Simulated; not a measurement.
# YI3 bilayer (AB) in a perpendicular field, part 2 of 2

Aim: how the YI3 bilayer (AB) screens a field along its normal, and what the field does to its bands. A positive field points along +c.

Plane-wave DFT, PBE-D3(BJ), built-in PAW (the session's first sound run).

So far, gap on the k-mesh (eV): step 2 (relaxing the slab) 2.79; step 5 (band structure, smearing width 0.02585 eV, field -0.05 V/Å) 2.73; step 6 (band structure, smearing width 0.02585 eV, field 0.1 V/Å) 2.65; step 7 (band structure, smearing width 0.02585 eV, field 0.2 V/Å) 2.49; step 8 (band structure, smearing width 0.02585 eV, field 0.3 V/Å) 2.32.

## (10) A changed input: kpoints.mp_grid.shift = [0.5, 0.5, 0.0]

This step: plane-wave DFT, PBE-D3(BJ), built-in PAW.

A run with a changed input: it repeats the earlier run at 0.05 V/Å with kpoints.mp_grid.shift to [0.5, 0.5, 0.0].

Contents of input.yaml:

```yaml
crystal:
  lattice:
    - [7.4546581051, 0.0, 0.0]
    - [-3.7273290526, 6.4559232956, 0.0]
    - [0.0, 0.0, 28.425542282]
  atoms:
    - { symbol: I, position: [0.6585459335, -0.0003381513, 0.316616651] }
    - { symbol: I, position: [0.0003381513, 0.6588840848, 0.316616651] }
    - { symbol: I, position: [0.3411159152, 0.3414540665, 0.316616651] }
    - { symbol: "Y", position: [0.3333333333, 0.6666666667, 0.3787065821] }
    - { symbol: "Y", position: [0.6666666667, 0.3333333333, 0.3784478339] }
    - { symbol: I, position: [0.3404403832, 0.0004161721, 0.4402764361] }
    - { symbol: I, position: [-0.0004161721, 0.3400242111, 0.4402764361] }
    - { symbol: I, position: [0.6599757889, 0.6595596168, 0.4402764361] }
    - { symbol: I, position: [0.3262262835, 0.3329171613, 0.5597235639] }
    - { symbol: I, position: [0.6670828387, 0.9933091222, 0.5597235639] }
    - { symbol: I, position: [0.0066908778, 0.6737737165, 0.5597235639] }
    - { symbol: "Y", position: [0.0, 0.0, 0.6215521661] }
    - { symbol: "Y", position: [0.3333333333, 0.6666666667, 0.6212934179] }
    - { symbol: I, position: [0.0081207332, 0.3336714846, 0.683383349] }
    - { symbol: I, position: [0.6663285154, 0.6744492485, 0.683383349] }
    - { symbol: I, position: [0.3255507515, 0.9918792668, 0.683383349] }
kpoints:
  mp_grid: { grid: [6, 6, 1], shift: [0.5, 0.5, 0.0] }
  band_path:
    path: [[0, 0, 0], [0.5, 0, 0], [0.33333333, 0.33333333, 0], [0, 0, 0]]
    npoints: 16
hamiltonian:
  xc: pbe
  dispersion: d3bj
scf:
  occupations: { method: fermi_dirac, width: 0.02585 }
  convergence: { dr2_threshold: 1.0e-10 }
efield:
  axis: 3
  dipole_correction: true
  ramp_position: 0.97
  ramp_width: 0.06
  amplitude: 0.05
output:
  write_potential: true
  write_density: true
  volumetric_format: npy
```

The run is started by

```
$ dft run input.yaml --threads 4 --pin off --max-ram 12288MiB --backend cpu --events-out ev --progress --plain --runs-dir out
```

It took 4.1 min on 4 threads of Intel Xeon Platinum 8259CL at 2.50GHz (Skylake/Cascade Lake), shared host; peak memory 7.4 GiB.

Numbers from this step:

```yaml
gap_on_the_k_mesh: 2.769 eV
dipole_along_the_normal: 0.1408 e·Å
gap_along_the_path: 2.733 eV
smallest_direct_gap_along_the_path: 2.873 eV
gap_the_smaller_of_path_and_mesh: 2.733 eV
```

Deep bands are left out, so band numbers here count from the lowest band kept and differ from the log's. Electronic bands along the path, in eV, zero at the Fermi level of the run, which the smearing sets inside the gap; v1 is the highest filled band, c1 the lowest empty one:

```csv
point,v4,v3,v2,v1,c1,c2,c3,c4
Γ,-1.47,-1.47,-1.36,-1.36,1.91,1.92,1.92,2.00
halfway,-1.66,-1.58,-1.52,-1.46,1.67,1.75,1.77,1.85
M,-1.72,-1.65,-1.58,-1.50,1.37,1.46,1.64,1.72
halfway,-1.70,-1.64,-1.61,-1.55,1.41,1.48,1.55,1.63
K,-1.70,-1.68,-1.61,-1.60,1.45,1.46,1.53,1.55
halfway,-1.72,-1.63,-1.53,-1.51,1.66,1.68,1.75,1.78
Γ,-1.47,-1.47,-1.36,-1.36,1.91,1.92,1.92,2.00
```

```csv
quantity,this run,earlier run,difference
dipole along the normal (e·Å),0.1408,0.1408,1.5e-7
gap along the path (eV),2.733,2.733,-1.0e-6
smallest direct gap along the path (eV),2.873,2.873,-1.0e-6
gap on the k-mesh (eV),2.769,2.733,0.036
```

What moves beyond 0.01 in its unit (for the dipole 0.5 % and 5e-5 e·Å): gap on the k-mesh (+0.036 eV).

## (11) Varying the input

This step: plane-wave DFT, PBE-D3(BJ), built-in PAW, but for the change named below.

Another changed input: it repeats the earlier run at 0.05 V/Å with hamiltonian.xc from pbe to revpbe, scf.occupations.width from 0.02585 removed and scf.occupations.method from fermi_dirac to tetrahedron_uncorrected.

Edit input.yaml of step 10 so:

```diff
@@ -23,3 +23,3 @@
 kpoints:
-  mp_grid: { grid: [6, 6, 1], shift: [0.5, 0.5, 0.0] }
+  mp_grid: { grid: [6, 6, 1] }
   band_path:
@@ -28,6 +28,6 @@
 hamiltonian:
-  xc: pbe
+  xc: revpbe
   dispersion: d3bj
 scf:
-  occupations: { method: fermi_dirac, width: 0.02585 }
+  occupations: { method: tetrahedron_uncorrected }
   convergence: { dr2_threshold: 1.0e-10 }
```

It took 2.8 min on 4 threads; peak memory 7.5 GiB.

This step gave:

```
gap on the k-mesh                  : 2.796 eV
dipole along the normal            : 0.1403 e·Å
gap along the path                 : 2.796 eV
smallest direct gap along the path : 2.931 eV
gap, the smaller of path and mesh  : 2.796 eV
```

The electronic bands at the labelled points (eV, zero at the Fermi level):

```csv
point,band 121,band 122,band 123,band 124,band 125,band 126,band 127,band 128
Γ,-0.11,-0.11,0.00,0.00,3.32,3.33,3.33,3.41
halfway,-0.30,-0.22,-0.16,-0.10,3.08,3.16,3.19,3.26
M,-0.36,-0.28,-0.22,-0.13,2.80,2.88,3.05,3.14
halfway,-0.34,-0.28,-0.24,-0.18,2.83,2.91,2.97,3.05
K,-0.34,-0.31,-0.24,-0.24,2.87,2.87,2.95,2.97
halfway,-0.35,-0.27,-0.17,-0.14,3.08,3.09,3.16,3.19
Γ,-0.11,-0.11,0.00,0.00,3.32,3.33,3.33,3.41
```

```csv
quantity,this run,earlier run,difference
dipole along the normal (e·Å),0.1403,0.1408,-5.7e-4
gap along the path (eV),2.796,2.733,0.063
smallest direct gap along the path (eV),2.931,2.873,0.058
gap on the k-mesh (eV),2.796,2.733,0.063
```

What moves beyond 0.01 in its unit (for the dipole 0.5 % and 5e-5 e·Å): gap on the k-mesh (+0.0632 eV), gap along the path (+0.0632 eV) and smallest direct gap along the path (+0.058 eV).

## (12) Summary of results

| Item | Value |
| --- | --- |
| gap without field | 2.79 eV |
| ionisation energy, upper face | 6.41 eV |
| electron affinity, upper face | 3.63 eV |
| equivalent conductor thickness, atoms held | 10.6 Å |

What this shows: The induced dipole equals that of a perfect conductor 10.59 Å thick, while the outer atoms lie 10.43 Å apart; an out-of-plane ε follows only once a thickness t is chosen, by 1 − 1/ε = 10.59 Å / t. The gap goes from 2.79 eV to 2.32 eV at 0.3 V/Å. In a field the lowest empty level of a wide-gap layer can be a state in the vacuum, whose place depends on the cell. With the field reversed the gap is 2.73 eV at -0.05 V/Å. Semilocal functionals give gaps that are too small, and excitons are not included. Spin-orbit coupling is left out, which matters for the bands of elements this heavy.

[Logs are printed without paths, hosts, clocks, repeated set-up lines and the standing remarks that a program may print on its own settings, such as how far it seeks lower states.]

[Hosts, paths, dates, database ids (printed as entryN), source tags and the programs' standing remarks are cut or masked in the printed files.]

[Maps of the electrostatic potential energy from the program leave out the sawtooth potential of an applied field or a dipole correction, so their vacuum need not be flat; planar profiles and work functions include it.]
